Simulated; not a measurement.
**Se on W(100): change of the work function**

Wanted: Δφ(θ) for Se/W(100), starting from the hollow site.

Calculated with an electronic-structure code; plane-wave DFT, PBE, built-in PAW.

Report form: the programs' logs are mostly left out.

**1. The structure**

The cell holds 5 atoms: 5 W. Its edges and angles: a = 3.160 Å, b = 3.160 Å, c = 24.320 Å, α = 90.0°, β = 90.0°, γ = 90.0°. Vacuum lies along c.

Coordinates:

```cif
data_structure
_symmetry_space_group_name_H-M 'P 1'
_symmetry_Int_Tables_number 1
_cell_length_a 3.1600
_cell_length_b 3.1600
_cell_length_c 24.3200
_cell_angle_alpha 90.000
_cell_angle_beta 90.000
_cell_angle_gamma 90.000
_cell_volume 242.85
loop_
_atom_site_label
_atom_site_type_symbol
_atom_site_fract_x
_atom_site_fract_y
_atom_site_fract_z
_atom_site_occupancy
W1 W 0.00000 0.00000 0.37007 1
W2 W 0.50000 0.50000 0.43503 1
W3 W 0.00000 0.00000 0.50000 1
W4 W 0.50000 0.50000 0.56497 1
W5 W 0.00000 0.00000 0.62993 1
```

**2. The clean slab**

The bare slab comes first, as the zero from which every change is counted. The two lowest layers are held at bulk places and the upper ones relax. The dipole correction removes the false field that a one-sided slab makes across the periodic vacuum, so each face gets a flat vacuum level of its own.

File input.yaml:

```yaml
crystal:
  lattice:
    - [3.16, 0.0, 0.0]
    - [0.0, 3.16, 0.0]
    - [0.0, 0.0, 24.32]
  atoms:
    - { symbol: W, position: [0.0, 0.0, 0.3700657895] }
    - { symbol: W, position: [0.5, 0.5, 0.4350328947] }
    - { symbol: W, position: [0.0, 0.0, 0.5] }
    - { symbol: W, position: [0.5, 0.5, 0.5649671053] }
    - { symbol: W, position: [0.0, 0.0, 0.6299342105] }
kpoints:
  mp_grid: { grid: [12, 12, 1] }
hamiltonian:
  xc: pbe
scf:
  occupations: { method: fermi_dirac, width: 0.1 }
  convergence: { dr2_threshold: 1.0e-08 }
efield:
  axis: 3
  dipole_correction: true
  ramp_position: 0.97
  ramp_width: 0.06
relax:
  f_tol: 0.02
  max_steps: 60
  constraints: [{ sites: [0, 1] }]
output:
  write_potential: true
  write_density: true
  volumetric_format: npy
```

Started as:

```
$ dft run input.yaml --threads 4 --pin off --max-ram 16384MiB --backend cpu --events-out ev --progress --plain --runs-dir out
```

Elapsed: 43 s, on 4 threads of Arm Neoverse V1, shared host; peak memory 0.63 GiB.

The steps of the relaxation:

```
step  energy less that of the first step (eV)  largest force component (eV/Å)
   1                                   0.0000                          1.5923
   2                                   0.2389                          2.9711
   3                                  -0.1112                          0.2016
   4                                  -0.1130                          0.0101
```

Relaxation step 2 was tried and not accepted.

The run keeps the 8 symmetry operations that it works with, so distortions that break them were not tested.

The atoms that moved most (Å):

```
atom     dx     dy      dz  length
  W5  0.000  0.000  -0.086   0.086
  W4  0.000  0.000   0.064   0.064
```

The relaxed structure:

```xyz
5
Lattice="3.1600 0.0000 0.0000 0.0000 3.1600 0.0000 0.0000 0.0000 24.3200" Properties=species:S:1:pos:R:3
W     0.0000    0.0000    9.0000
W     1.5800    1.5800   10.5800
W     0.0000    0.0000   12.1592
W     1.5800    1.5800   13.8038
W     0.0000    0.0000   15.2342
```

Numbers from this step:

```yaml
energy_at_zero_smearing: -51918.9390 eV
work_function_upper_face: 4.140 eV
work_function_lower_face: 4.251 eV
dipole_along_the_normal: 0.006111 e·Å
step_between_the_vacuum_levels: -0.1107 eV
```

Running mean over 1.58 Å of the planar mean; the ramp of the sawtooth is left out. The electron's electrostatic potential energy less the Fermi level by z:

z (Å), electron's electrostatic potential energy less the Fermi level (eV) and a bar from the least value:
```
      3.0        4.3 ##############################
      3.5        4.3 ##############################
      4.0        4.3 ##############################
      4.5        4.2 ##############################
      5.0        4.2 ##############################
      5.5        4.2 ##############################
      6.0        4.2 ##############################
      6.5        4.0 ##############################
      7.0        3.4 #############################
      7.5        1.7 ##########################
      8.0       -2.6 ###################
      8.5       -8.0 ##########
      9.0      -11.3 ####
      9.5      -12.2 ###
     10.0      -12.4 ###
     10.5      -12.5 ##
     11.0      -12.6 ##
     11.5      -12.7 ##
     12.0      -12.6 ##
     12.5      -12.2 ###
     13.0      -12.0 ###
     13.5      -12.4 ##
     14.0      -13.4 #
     14.5      -13.9 
     15.0      -13.0 #
     15.5      -10.2 ######
     16.0       -5.2 ##############
     16.5        0.0 #######################
     17.0        2.8 ############################
     17.5        3.7 #############################
     18.0        4.0 ##############################
     18.5        4.1 ##############################
     19.0        4.1 ##############################
     19.5        4.1 ##############################
     20.0        4.1 ##############################
     20.5        4.1 ##############################
     21.0        4.1 ##############################
```

The relaxation took 4 steps and lowered the energy by 0.11 eV; the largest force on the free atoms ends at 0.010 eV/Å.

The work function of the upper face is 4.14 eV.

**3. Adsorbate added, k-mesh 4×4×1, coverage 0.111 ML**

System of this step: W45Se (Se/W(100)). The cell holds 46 atoms: 45 W and 1 Se. Cell: a = 9.480 Å, b = 9.480 Å, c = 26.090 Å, α = 90.0°, β = 90.0°, γ = 90.0°. Vacuum lies along c.

The clean slab as it ended is repeated in the plane and the adsorbate is set on one face; the cell's size fixes the coverage, and the k-mesh shrinks with it to keep the sampling density about even. Adsorbate and upper layers relax, since the dipole depends on the height.

File input.yaml:

```yaml
crystal:
  lattice:
    - [9.48, 0.0, 0.0]
    - [0.0, 9.48, 0.0]
    - [0.0, 0.0, 26.0899814035]
  atoms:
    - { symbol: W, position: [0.0, 0.0, 0.3449600006] }
    - { symbol: W, position: [0.1666666667, 0.1666666667, 0.4055196451] }
    - { symbol: W, position: [0.0, 0.0, 0.4660474217] }
    - { symbol: W, position: [0.1666666667, 0.1666666667, 0.529083778] }
    - { symbol: W, position: [0.0, 0.0, 0.5839102023] }
    - { symbol: W, position: [0.0, 0.3333333333, 0.3449600006] }
    - { symbol: W, position: [0.1666666667, 0.5, 0.4055196451] }
    - { symbol: W, position: [0.0, 0.3333333333, 0.4660474217] }
[... 34 atom lines left out ...]
    - { symbol: W, position: [0.6666666667, 0.6666666667, 0.4660474217] }
    - { symbol: W, position: [0.8333333333, 0.8333333333, 0.529083778] }
    - { symbol: W, position: [0.6666666667, 0.6666666667, 0.5839102023] }
    - { symbol: Se, position: [0.1666666667, 0.1666666667, 0.6550399994] }
kpoints:
  mp_grid: { grid: [4, 4, 1] }
hamiltonian:
  xc: pbe
scf:
  occupations: { method: fermi_dirac, width: 0.1 }
  convergence: { dr2_threshold: 1.0e-08 }
efield:
  axis: 3
  dipole_correction: true
  ramp_position: 0.97
  ramp_width: 0.06
relax:
  f_tol: 0.02
  max_steps: 60
  constraints:
    - { sites: [0, 1, 5, 6, 10, 11, 15, 16, 20, 21, 25, 26, 30, 31, 35, 36, 40, 41] }
output:
  write_potential: true
  write_density: true
  volumetric_format: npy
```

Wall time 44 min (4 threads); peak memory 11 GiB.

The steps of the relaxation:

```csv
step,energy less that of the first step (eV),largest force component (eV/Å)
1,0.0000,1.6586
2,-0.5150,0.6597
3,-0.6448,0.5229
4,-0.7165,0.2455
5,-0.7564,0.1650
6,-0.7623,0.3066
7,-0.8107,0.1951
8,-0.8127,0.0631
9,-0.8131,0.0062
```

The run keeps the 8 symmetry operations that it works with, so distortions that break them were not tested.

The atoms that moved most (Å):

```
atom      dx      dy      dz  length
 W30   0.258   0.000   0.030   0.259
 W40   0.000   0.258   0.030   0.259
 W15  -0.258   0.000   0.030   0.259
 W35   0.000  -0.258   0.030   0.259
Se46   0.000   0.000  -0.135   0.135
 W25  -0.087  -0.087   0.048   0.132
 W20  -0.087   0.087   0.048   0.132
 W10   0.087  -0.087   0.048   0.132
```

Numbers from this step:

* energy at zero smearing: -472743.6076 eV
* work function, upper face: 4.330 eV
* work function, lower face: 4.242 eV
* dipole along the normal: -0.04346 e·Å
* step between the vacuum levels: 0.08751 eV

Running mean over 1.58 Å of the planar mean; the ramp of the sawtooth is left out. Electron's electrostatic potential energy less the Fermi level against z:

```csv
z (Å),electron's electrostatic potential energy less the Fermi level (eV)
4,4.24
5,4.23
6,4.15
7,3.40
8,-2.57
9,-11.3
10,-12.3
11,-12.6
12,-12.6
13,-12.2
14,-13.0
15,-12.7
16,-6.11
17,1.93
18,3.78
19,4.29
20,4.33
21,4.33
22,4.33
23,4.33
```

The relaxation took 9 steps and lowered the energy by 0.81 eV; the largest force on the free atoms ends at 0.0062 eV/Å.

The covered face has 4.33 eV, +0.19 eV against the clean one; the bare back face has moved by -0.01 eV, a measure of how thin the slab is.

**4. The covered slab, k-mesh 6×6×1, coverage 0.25 ML**

System of this step: W20Se (Se/W(100)). The cell holds 21 atoms: 20 W and 1 Se. Cell: a = 6.320 Å, b = 6.320 Å, c = 26.090 Å, α = 90.0°, β = 90.0°, γ = 90.0°. Vacuum lies along c.

Another coverage, to see how the dipoles act on each other as their distance changes.

File input.yaml:

```yaml
crystal:
  lattice:
    - [6.32, 0.0, 0.0]
    - [0.0, 6.32, 0.0]
    - [0.0, 0.0, 26.0899814035]
  atoms:
    - { symbol: W, position: [0.0, 0.0, 0.3449600006] }
    - { symbol: W, position: [0.25, 0.25, 0.4055196451] }
    - { symbol: W, position: [0.0, 0.0, 0.4660474217] }
    - { symbol: W, position: [0.25, 0.25, 0.529083778] }
    - { symbol: W, position: [0.0, 0.0, 0.5839102023] }
    - { symbol: W, position: [0.0, 0.5, 0.3449600006] }
    - { symbol: W, position: [0.25, 0.75, 0.4055196451] }
    - { symbol: W, position: [0.0, 0.5, 0.4660474217] }
    - { symbol: W, position: [0.25, 0.75, 0.529083778] }
    - { symbol: W, position: [0.0, 0.5, 0.5839102023] }
    - { symbol: W, position: [0.5, 0.0, 0.3449600006] }
    - { symbol: W, position: [0.75, 0.25, 0.4055196451] }
    - { symbol: W, position: [0.5, 0.0, 0.4660474217] }
    - { symbol: W, position: [0.75, 0.25, 0.529083778] }
    - { symbol: W, position: [0.5, 0.0, 0.5839102023] }
    - { symbol: W, position: [0.5, 0.5, 0.3449600006] }
    - { symbol: W, position: [0.75, 0.75, 0.4055196451] }
    - { symbol: W, position: [0.5, 0.5, 0.4660474217] }
    - { symbol: W, position: [0.75, 0.75, 0.529083778] }
    - { symbol: W, position: [0.5, 0.5, 0.5839102023] }
    - { symbol: Se, position: [0.25, 0.25, 0.6550399994] }
kpoints:
  mp_grid: { grid: [6, 6, 1] }
hamiltonian:
  xc: pbe
scf:
  occupations: { method: fermi_dirac, width: 0.1 }
  convergence: { dr2_threshold: 1.0e-08 }
efield:
  axis: 3
  dipole_correction: true
  ramp_position: 0.97
  ramp_width: 0.06
relax:
  f_tol: 0.02
  max_steps: 60
  constraints: [{ sites: [0, 1, 5, 6, 10, 11, 15, 16] }]
output:
  dos: { projected: true, e_range: [-8, 4] }
  write_potential: true
  write_density: true
  volumetric_format: npy
  elf: true
```

The job ended after 9.8 min (4 threads; peak memory 4.4 GiB).

Step by step:

| step | energy less that of the first step (eV) | largest force component (eV/Å) |
| --- | --- | --- |
| 1 | 0.0000 | 1.7754 |
| 2 | -0.3860 | 0.5064 |
| 3 | -0.4316 | 0.3605 |
| 4 | -0.4604 | 0.1880 |
| 5 | -0.4759 | 0.3863 |
| 6 | -0.5009 | 0.0557 |
| 7 | -0.5042 | 0.0287 |
| 8 | -0.5045 | 0.0049 |

Forces are held to the 8 operations that the run works with; a distortion that breaks them can't arise in this run.

The atoms that moved most (Å):

```csv
atom,dx,dy,dz,length
W5,0.126,0.126,0.043,0.183
W10,0.126,-0.126,0.043,0.183
W15,-0.126,0.126,0.043,0.183
W20,-0.126,-0.126,0.043,0.183
W4,0.000,0.000,-0.145,0.145
Se21,0.000,0.000,-0.086,0.086
W19,0.000,0.000,0.059,0.059
W18,0.022,0.022,0.011,0.032
```

Final coordinates:

```
W Se
1.0
     6.32000    0.00000    0.00000
     0.00000    6.32000    0.00000
     0.00000    0.00000   26.08998
W Se
20 1
Direct
  0.00000 0.00000 0.34496
  0.25000 0.25000 0.40552
  0.99658 0.99658 0.46645
  0.25000 0.25000 0.52354
  0.01991 0.01991 0.58555
  0.00000 0.50000 0.34496
  0.25000 0.75000 0.40552
  0.99658 0.50342 0.46645
  0.25000 0.75000 0.52874
  0.01991 0.48009 0.58555
  0.50000 0.00000 0.34496
  0.75000 0.25000 0.40552
  0.50342 0.99658 0.46645
  0.75000 0.25000 0.52874
  0.48009 0.01991 0.58555
  0.50000 0.50000 0.34496
  0.75000 0.75000 0.40552
  0.50342 0.50342 0.46645
  0.75000 0.75000 0.53135
  0.48009 0.48009 0.58555
  0.25000 0.25000 0.65174
```

This step gave:

```yaml
energy_at_zero_smearing: -213148.5355 eV
work_function_upper_face: 4.509 eV
work_function_lower_face: 4.231 eV
dipole_along_the_normal: -0.06120 e·Å
step_between_the_vacuum_levels: 0.2773 eV
```

The density of states has structure finer than the step of the table below, so its rows give means over 0.5 eV, whole bins alone (the curve runs from -8 to 1.98 eV). Peaks (eV: height): -3.97: 38.7, -3.49: 40.7, -2.89: 58.2, -2.77: 44.3, -2.47: 43.9, 1.23: 41.6, 1.56: 45.1.

The density of states by energy, zero at the Fermi level; means over each step:

```csv
energy (eV),density of states (states/eV a cell)
-7.5,1.36
-7.0,2.22
-6.5,3.55
-6.0,6.51
-5.5,11.5
-5.0,17.7
-4.5,14.6
-4.0,23.3
-3.5,16.4
-3.0,25.9
-2.5,24.9
-2.0,25.8
-1.5,22.9
-1.0,17.5
-0.5,22.6
0.0,17.7
0.5,17.7
1.0,18.5
1.5,28.0
```

Projected DOS per atom over height of the atomic layer and energy from the Fermi level. Layers: W4 W4 W4 W4 W4 Se from below.

Values in states/eV, 22 rows by 6 columns, each cell a mean:
```
1.46 1.16 1.11 1.08 1.08 0.08
1.82 0.99 1.15 0.82 1.22 0.10
1.13 0.51 0.83 0.40 1.06 0.17
1.42 0.43 0.65 0.37 1.30 0.20
1.95 0.38 0.47 0.28 1.11 0.15
2.08 0.71 0.37 0.80 1.52 0.36
1.03 0.59 0.44 0.68 1.22 0.49
1.16 0.86 0.93 0.84 1.17 0.39
1.26 0.98 1.19 1.04 1.27 0.71
1.49 1.24 1.28 1.36 1.30 0.72
1.23 1.69 1.44 1.58 0.80 0.79
0.46 1.02 0.97 1.00 0.83 1.15
0.52 0.92 0.76 1.01 0.88 0.90
1.32 1.46 0.99 0.86 0.60 0.59
0.35 0.71 0.99 0.84 0.70 1.42
0.34 0.78 1.13 0.90 0.79 1.70
0.22 0.61 0.83 0.72 0.42 0.56
0.16 0.38 0.43 0.40 0.22 0.15
0.11 0.21 0.18 0.21 0.13 0.09
0.09 0.19 0.19 0.19 0.09 0.06
0.03 0.08 0.12 0.08 0.03 0.01
0.02 0.08 0.12 0.08 0.03 0.01
```
Columns: height of the atomic layer (Å) from 9 to 17.0 (not evenly spaced); rows upwards: energy from the Fermi level (eV) from -7.96 to 1.95.

Electrostatic potential energy in the ca plane at fractional y = 0.250, with atoms of W and Se within 0.2 Å of it. With pseudopotentials it is smooth inside the atoms' cores, unlike the true potential.

Ten even steps from '0' (-56 eV) to '9' (9 eV), each cell a mean:
```
99999988999999988999999999999999999999999999
99999865689998765789999999999999999999999999
99998521268997411379999999999999999999999999
99997300048996200058999999999999999999999999
99997300048996200058999999999999999999999999
99998521268997411379999999999999999999999999
99999865689998766789999999999999999999999999
99999988999999988999999999999999999999999999
99999999999999999999999999999999999999999999
99999887889999878899999988999999999999999999
99998743478997533689998766799999999999999999
99998400148985100379997677679999999999999999
99997200037984000169996688679999999999999999
99998400158985100379997677689999999999999999
99998743478997534689998766799999999999999999
99999887889999878899999988999999999999999999
99999999999999999999999999999999999999999999
```
Columns run along c (16.0 Å, from fractional 0.31 to 0.93 of the cell; values clipped at the 3rd and 97th percentile), rows up along a (6.3 Å). Atoms in or near the plane, at fractional coordinates: W at (0.41, 0.25), W at (0.52, 0.25), W at (0.41, 0.75), W at (0.53, 0.75), Se at (0.65, 0.25).

Valence density in the ca plane at fractional y = 0.250, with atoms of W and Se within 0.2 Å of it. It is the smooth field of the valence electrons, not physical close to the nuclei.

Ten steps, logarithmic in the rise over the least value, from '0' (0 e/Å³) to '9' (29 e/Å³), each cell a mean:
```
00111111111111111111110000000000000000000000
00111223211111223211110000000000000000000000
00011355531112455421100000000000000000000000
00012466641112566531000000000000000000000000
00012466641112566531100000000000000000000000
00011355531112455421100000000000000000000000
00111223211111223211110000000000000000000000
00111111111111111111110000000000000000000000
00111111111111111111111100000000000000000000
00111111111111111111111111100000000000000000
00011244321112344321112233210000000000000000
00012466531113566421112587420000000000000000
00012465641113666521112699521000000000000000
00012456531113566421112587420000000000000000
00111244321112344321112233210000000000000000
00111111111111111111111111100000000000000000
00111111111111111111111100000000000000000000
```
Columns run along c (16.0 Å, from fractional 0.31 to 0.93 of the cell), rows up along a (6.3 Å). Atoms in or near the plane, at fractional coordinates: W at (0.41, 0.25), W at (0.52, 0.25), W at (0.41, 0.75), W at (0.53, 0.75), Se at (0.65, 0.25).

ELF in the ca plane at fractional y = 0.250, with atoms of W and Se within 0.2 Å of it. It is the smooth field of the valence electrons, not physical close to the nuclei.

Ten even steps from '0' (0.00) to '9' (0.87), each cell a mean:
```
44455422345555422455554332210000000000000000
34554323334553233345654321000000000000000000
34543477743542577634554310000000000000000000
34432652652332743732444210000000000000000000
34432662652432743732444210000000000000000000
34543477643542577634554310000000000000000000
34554323234553222345654321000000000000000000
44455432345555422455544332211000000000000000
44445543455455434555444555543100000000000000
44455321235554212355445788876420000000000000
34553355534543455344346888998631000000000000
34432575742433756623347745999742000000000000
34432651652324613622246513899852000000000000
34432575742433766623347746999742000000000000
34553355434543455344346888998631000000000000
44455321245554212355445788876420000000000000
44445543455455434555444555543100000000000000
```
Columns run along c (16.0 Å, from fractional 0.31 to 0.93 of the cell), rows up along a (6.3 Å). Atoms in or near the plane, at fractional coordinates: W at (0.41, 0.25), W at (0.52, 0.25), W at (0.41, 0.75), W at (0.53, 0.75), Se at (0.65, 0.25).

The relaxation took 8 steps and lowered the energy by 0.50 eV; the largest force on the free atoms ends at 0.0049 eV/Å.

By hand: a sheet of dipoles makes a step −p/(ε₀A) in the electron's potential. With e/ε₀ = 180.95 V·Å, p = -0.06120 e·Å and A = 39.94 Å², that is −180.95 × (-0.06120) / 39.94 = +0.277 eV, and the two vacuum levels of the run differ by +0.277 eV.

The covered face has 4.51 eV, +0.37 eV against the clean one; the bare back face has moved by -0.02 eV, a measure of how thin the slab is.

[end of part 1 of 2]

[Logs are printed without paths, hosts, clocks, repeated set-up lines and the standing remarks that a program may print on its own settings, such as how far it seeks lower states.]

[Hosts, paths, dates, database ids (printed as entryN), source tags and the programs' standing remarks are cut or masked in the printed files.]

[Maps of the electrostatic potential energy from the program leave out the sawtooth potential of an applied field or a dipole correction, so their vacuum need not be flat; planar profiles and work functions include it.]

[The density of states shown here was stored with 400 of the rows of the run's finer table, so its peaks can read low, often by over a quarter, or be missed, and its means over a window can be off by a tenth or more.]
